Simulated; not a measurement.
# Gap series from Rh(100) / 4.0 Å vacuum / Rh(100), part 2 of 2

Aim: how fast does the conductance fall with the vacuum gap, starting from Rh(100) / 4.0 Å vacuum / Rh(100)?

unnamed code; plane-wave DFT, PBE, PAW files; density and current solved under bias between two reservoirs (Landauer), atoms on ideal sites; PAW set soft_1.

So far. Step 2 (Gap of 4.0 Å): I/V at 0.4 V is 0.4522 G0 per cell.

## Step 3: Gap of 5.5 Å, plane to plane

The electrodes are moved to 5.5 Å; the physical settings stay.

The cell differs from the one that the last finished run ended in (c 63.637 → 65.137 Å).

File input.yaml:

```yaml
crystal:
  lattice:
    - [2.6891977995, 0.0, 0.0]
    - [0.0, 2.6891977995, 0.0]
    - [0.0, 0.0, 65.1372]
  atoms:
    - { symbol: Rh, position: [0.0, 0.0, 0.1074654729] }
    - { symbol: Rh, position: [0.5, 0.5, 0.1366584686] }
    - { symbol: Rh, position: [0.0, 0.0, 0.1658514643] }
    - { symbol: Rh, position: [0.5, 0.5, 0.19504446] }
    - { symbol: Rh, position: [0.0, 0.0, 0.2242374557] }
    - { symbol: Rh, position: [0.5, 0.5, 0.2534304514] }
    - { symbol: Rh, position: [0.0, 0.0, 0.2826234471] }
    - { symbol: Rh, position: [0.5, 0.5, 0.3118164428] }
    - { symbol: Rh, position: [0.0, 0.0, 0.3410094385] }
    - { symbol: Rh, position: [0.5, 0.5, 0.3702024342] }
    - { symbol: Rh, position: [0.0, 0.0, 0.39939543] }
    - { symbol: Rh, position: [0.5, 0.5, 0.4285884257] }
    - { symbol: Rh, position: [0.0, 0.0, 0.4577814214] }
    - { symbol: Rh, position: [0.0, 0.0, 0.5422185786] }
    - { symbol: Rh, position: [0.5, 0.5, 0.5714115743] }
    - { symbol: Rh, position: [0.0, 0.0, 0.60060457] }
    - { symbol: Rh, position: [0.5, 0.5, 0.6297975658] }
    - { symbol: Rh, position: [0.0, 0.0, 0.6589905615] }
    - { symbol: Rh, position: [0.5, 0.5, 0.6881835572] }
    - { symbol: Rh, position: [0.0, 0.0, 0.7173765529] }
    - { symbol: Rh, position: [0.5, 0.5, 0.7465695486] }
    - { symbol: Rh, position: [0.0, 0.0, 0.7757625443] }
    - { symbol: Rh, position: [0.5, 0.5, 0.80495554] }
    - { symbol: Rh, position: [0.0, 0.0, 0.8341485357] }
    - { symbol: Rh, position: [0.5, 0.5, 0.8633415314] }
    - { symbol: Rh, position: [0.0, 0.0, 0.8925345271] }
kpoints:
  mp_grid: { grid: [7, 7, 1] }
hamiltonian:
  xc: pbe
  pseudopotentials: { kind: paw, paw: { folder: soft_1 } }
scf:
  occupations: { method: fermi_dirac, width: 0.1 }
  max_iter: 80
output:
  current_voltage:
    leads: [[5, 7], [18, 20]]
    bias: [0.4, 0.8]
    kmesh: [16, 16]
    de: 0.036
    electrode_ends: [12, 13]
  write_potential: true
  write_density: true
  volumetric_format: npy
```

Started as:

```bash
$ dft run input.yaml --threads 4 --pin off --max-ram 15360MiB --backend cpu --events-out ev --progress --plain --runs-dir out
```

Numbers of over 12 decimals in the logs are rounded to 6 here.

The log of the run:

```text
[...]
Crystal: 26 atoms, lattice volume = 471.058 Å³
Basis set: ecut = 420 eV, 9333 PW (Γ)
Bands: 266, of which v1, the nominal top of the filled ones, is band 221 counted from 1 (220 counted from 0)
Symmetry: 16 space group operations
[...]
k-points: 10 of 49
[...]
SCF iter   1: F=—  HF=-166484.944851 eV  |F-HF|=—  |Δ(HF+E_count)|=         —  Δρ=9.30e-2  dr2=4.23e1  ethr=3.10e-3  ⟨swp⟩=6.2  Hψ=9058  notcnv=0  defer=58
[...]
SCF iter  11: F=-166473.013880 eV  HF=-166473.013880 eV  |F-HF|=1.47e-8  |Δ(HF+E_count)|=   3.38e-8  Δρ=1.88e-6  dr2=2.60e-8  ethr=2.26e-11  ⟨swp⟩=10.3  Hψ=9494  notcnv=0
SCF 1 converged in 11 iterations: F = -166473.013880 eV  dr2 = 2.60e-8
[...]
bias +0 V, iteration  1: dr2 4.92e-2 eV, mean Fermi level 15.7944 eV
bias +0 V, iteration  2: dr2 4.15e-3 eV, mean Fermi level 15.7961 eV
bias +0 V, iteration  3: dr2 2.21e-4 eV, mean Fermi level 15.7943 eV
bias +0 V, iteration  4: dr2 5.35e-6 eV, mean Fermi level 15.7958 eV
bias +0 V, iteration  5: dr2 2.13e-6 eV, mean Fermi level 15.7967 eV
bias +0 V, iteration  6: dr2 3.09e-7 eV, mean Fermi level 15.7969 eV
bias +0 V, iteration  7: dr2 2.98e-8 eV, mean Fermi level 15.7970 eV
bias +0.4 V, iteration  1: dr2 1.01e3 eV, mean Fermi level 15.7863 eV
bias +0.4 V, iteration  2: dr2 6.46e1 eV, mean Fermi level 15.8013 eV
bias +0.4 V, iteration  3: dr2 2.95e0 eV, mean Fermi level 15.7955 eV
bias +0.4 V, iteration  4: dr2 9.13e-2 eV, mean Fermi level 15.7970 eV
bias +0.4 V, iteration  5: dr2 1.16e-3 eV, mean Fermi level 15.7970 eV
bias +0.4 V, iteration  6: dr2 5.45e-5 eV, mean Fermi level 15.7970 eV
bias +0.4 V, iteration  7: dr2 1.51e-5 eV, mean Fermi level 15.7970 eV
bias +0.4 V, iteration  8: dr2 8.94e-7 eV, mean Fermi level 15.7970 eV
bias +0.4 V, iteration  9: dr2 1.76e-7 eV, mean Fermi level 15.7970 eV
bias +0.4 V, iteration 10: dr2 1.58e-8 eV, mean Fermi level 15.7970 eV
bias +0.8 V, iteration  1: dr2 8.26e-3 eV, mean Fermi level 15.7975 eV
bias +0.8 V, iteration  2: dr2 1.27e-3 eV, mean Fermi level 15.7975 eV
bias +0.8 V, iteration  3: dr2 2.38e-5 eV, mean Fermi level 15.7976 eV
bias +0.8 V, iteration  4: dr2 5.73e-6 eV, mean Fermi level 15.7976 eV
bias +0.8 V, iteration  5: dr2 1.28e-6 eV, mean Fermi level 15.7975 eV
bias +0.8 V, iteration  6: dr2 2.33e-7 eV, mean Fermi level 15.7976 eV
bias +0.8 V, iteration  7: dr2 1.93e-8 eV, mean Fermi level 15.7976 eV
transmission: 198 of 1980 steps passed
transmission: 396 of 1980 steps passed
[...]
transmission: 1980 of 1980 steps passed
[...]
SCF converged after 11 iterations
Free energy (F): -166473.013880 eV
[...]
Internal energy: -166471.923622 eV  (E = F + TS)
E sigma→0 (E₀):  -166472.468751 eV
Entropy (-TS):   -1.090258 eV (-41.933 meV/atom)
Fermi energy:    15.793788 eV
[...]
--- Band table (eV; the first three rows and the last of 10) ---
  k-point 0: bands = [... 217 lower, 15.4622, 15.4874, 15.4874, 15.4875, 15.4875, 15.6488, 15.6488, 15.8332, ... 41 higher]
  k-point 1: bands = [... 217 lower, 15.0995, 15.1401, 15.1401, 15.1788, 15.2082, 15.3381, 15.4085, 15.4085, ... 41 higher]
  k-point 2: bands = [... 217 lower, 15.2590, 15.3219, 15.3276, 15.3477, 15.3477, 15.4294, 15.4371, 15.5082, ... 41 higher]
  k-point 9: bands = [... 217 lower, 16.4565, 16.4589, 16.4589, 16.4638, 16.4638, 16.4684, 16.4684, 16.4887, ... 41 higher]
--- Current–voltage curve ---
[...]
electrodes : end at 29.82 and 35.32 Å
  density    : 277 bands, filled at a thermal energy of 1.000e-1 eV; current at 300 K
[...]
At 0 V the conductance is 3.5378e-6 S, 4.8920e13 S/m².
```

The job ended after 14 min (4 threads of Arm Neoverse V1, shared host; peak memory 3.8 GiB; 43 min of CPU time).

Numbers from this step:

| Quantity | Value |
| --- | --- |
| free energy | -166473.0139 eV |
| energy at zero smearing | -166472.4688 eV |
| Fermi energy | 15.79 eV |
| conductance at 0 V | 4.89e13 S/m² |
| conductance at 0 V per cell | 0.04566 G₀ |
| current at 0.4 V | 1.38e-6 A |
| voltage drop at 0.4 V | 0.3937 V |
| current at 0.8 V | 2.64e-6 A |
| voltage drop at 0.8 V | 0.7858 V |
| I/V at the lowest positive bias, per cell | 0.04461 G₀ |

Cell area 7.232 Å². The current through one cell, I by bias:

```tsv
bias (V)	current through one cell, I (μA)
0.000	0
0.400	1.38
0.800	2.64
```

Curves for up to five of the biases; the window between the two Fermi levels is ±V/2. Transmission per spin, zone mean against energy, zero at the mean Fermi level; read off at these points:

```tsv
energy (eV)	0 V	0.4 V	0.8 V
-0.684	-	-	0.0322
-0.648	-	-	0.0306
-0.576	-	-	0.0325
-0.540	-	-	0.0409
-0.504	-	-	0.0453
-0.432	-	0.0581	0.0409
-0.396	-	0.0490	0.0403
-0.360	-	0.0434	0.0451
-0.324	-	0.0487	0.0414
-0.252	0.0608	0.0455	0.0474
-0.216	0.0494	0.0419	0.0489
-0.180	0.0488	0.0506	0.0416
-0.108	0.0616	0.0465	0.0385
-0.072	0.0600	0.0518	0.0435
-0.036	0.0467	0.0456	0.0443
0.000	0.0413	0.0413	0.0478
0.036	0.0440	0.0436	0.0451
0.072	0.0501	0.0438	0.0405
0.108	0.0466	0.0514	0.0416
0.180	0.0443	0.0427	0.0380
0.216	0.0424	0.0393	0.0356
0.252	0.0401	0.0353	0.0406
0.324	-	0.0384	0.0368
0.360	-	0.0372	0.0327
0.396	-	0.0364	0.0351
0.432	-	0.0339	0.0365
0.504	-	-	0.0374
0.540	-	-	0.0370
0.576	-	-	0.0363
0.648	-	-	0.0351
0.684	-	-	0.0342
```

The open channels of the leads at 0 V, zone mean by energy, zero at the Fermi level:

```tsv
energy (eV)	channels left	channels right
-0.288	1.89	1.89
-0.252	1.92	1.92
-0.216	1.98	1.98
-0.180	2.05	2.05
-0.144	2.11	2.11
-0.108	2.23	2.23
-0.072	2.30	2.30
-0.036	2.30	2.30
0.000	2.33	2.33
0.036	2.27	2.27
0.072	2.23	2.23
0.108	2.28	2.28
0.144	2.28	2.28
0.180	2.23	2.23
0.216	2.36	2.36
0.252	2.42	2.42
0.288	2.42	2.42
```

The Hartree potential energy less that at 0 V, planar mean by z:

```tsv
z (Å)	0.4 V (eV)	0.8 V (eV)
0	8.3e-4	0.00218
2	0.0752	0.151
4	0.149	0.299
6	0.200	0.402
8	0.200	0.400
10	0.200	0.400
12	0.199	0.400
14	0.199	0.398
16	0.198	0.397
18	0.198	0.396
20	0.197	0.393
22	0.197	0.394
24	0.197	0.393
26	0.196	0.391
28	0.195	0.390
30	0.198	0.395
32	0.0829	0.160
34	-0.179	-0.359
36	-0.196	-0.392
38	-0.196	-0.393
40	-0.197	-0.393
42	-0.197	-0.393
44	-0.196	-0.391
46	-0.197	-0.393
48	-0.197	-0.394
50	-0.198	-0.396
52	-0.199	-0.398
54	-0.200	-0.399
56	-0.200	-0.400
58	-0.200	-0.400
60	-0.185	-0.368
62	-0.116	-0.231
64	-0.0415	-0.0824
```

I/V at 0.4 V is 0.04461 G0 per cell, against 0.4522 at 4 Å.

By hand for the two widest gaps: β = ln(0.452/0.0446) / (5.5 − 4) Å = 1.54 Å⁻¹, and ħ²β²/8m = 0.9525 eV Å² × β² = 2.27 eV.

## Step 4: Differences of the sweep at 4.0 Å

This step: plane-wave DFT, PBE, PAW files; density and current solved under bias between two reservoirs (Landauer), differences of the sweep; PAW set soft_1.

dI/dV by differences against bias:

```tsv
bias (V)	dI/dV by differences (G0 a cell)
0.200	0.452
0.600	0.293
```

## Step 5: Differences of the sweep at 5.5 Å

Table of dI/dV by differences by bias:

```tsv
bias (V)	dI/dV by differences (G0 a cell)
0.200	0.0446
0.600	0.0405
```

## Step 6: The decay with the gap

This step: plane-wave DFT, PBE, PAW files; density and current solved under bias between two reservoirs (Landauer), atoms on ideal sites; fit of ln against the gap; PAW set soft_1.

Conductance at 0 V against gap:

```tsv
gap (Å)	conductance at 0 V (S/m²)
4.000	5.7e14
5.500	4.9e13
```

Table of current at 0.8 V by gap:

```tsv
gap (Å)	current at 0.8 V (μA)
4.000	23.1
5.500	2.64
```

## Step 7: Results

| Quantity | Value |
| --- | --- |
| I/V at 0.4 V, gap 4 Å | 0.4522 G0 per cell |
| I/V at 0.4 V, gap 5.5 Å | 0.04461 G0 per cell |
| decay constant β between the two widest gaps | 1.54 Å⁻¹ |
| apparent barrier ħ²β²/8m from the widest gaps | 2.27 eV |

What this shows: Between the two widest gaps the current (at 0.4 V) falls by a factor of 4.7 per ångström (β = 1.5 Å⁻¹), an apparent barrier of 2.3 eV. The gaps are counted from plane to plane of nuclei. That is far under a work function; overlap of the surface potentials can't be assumed to explain it, and resonant states of the two faces may carry the current. At 0.8 V the share of the bias that falls between the cuts in the two leads rises from 82 % at 4 Å to 98.2 % at 5.5 Å. On every other k-point the current at 4 Å differs by up to 3.5 % (at 0.8 V), a sign, though no proof, that the mesh serves.

[Logs are printed without paths, hosts, clocks, repeated set-up lines and the standing remarks that a program may print on its own settings, such as how far it seeks lower states.]

[Hosts, paths, dates, database ids (printed as entryN), source tags and the programs' standing remarks are cut or masked in the printed files.]
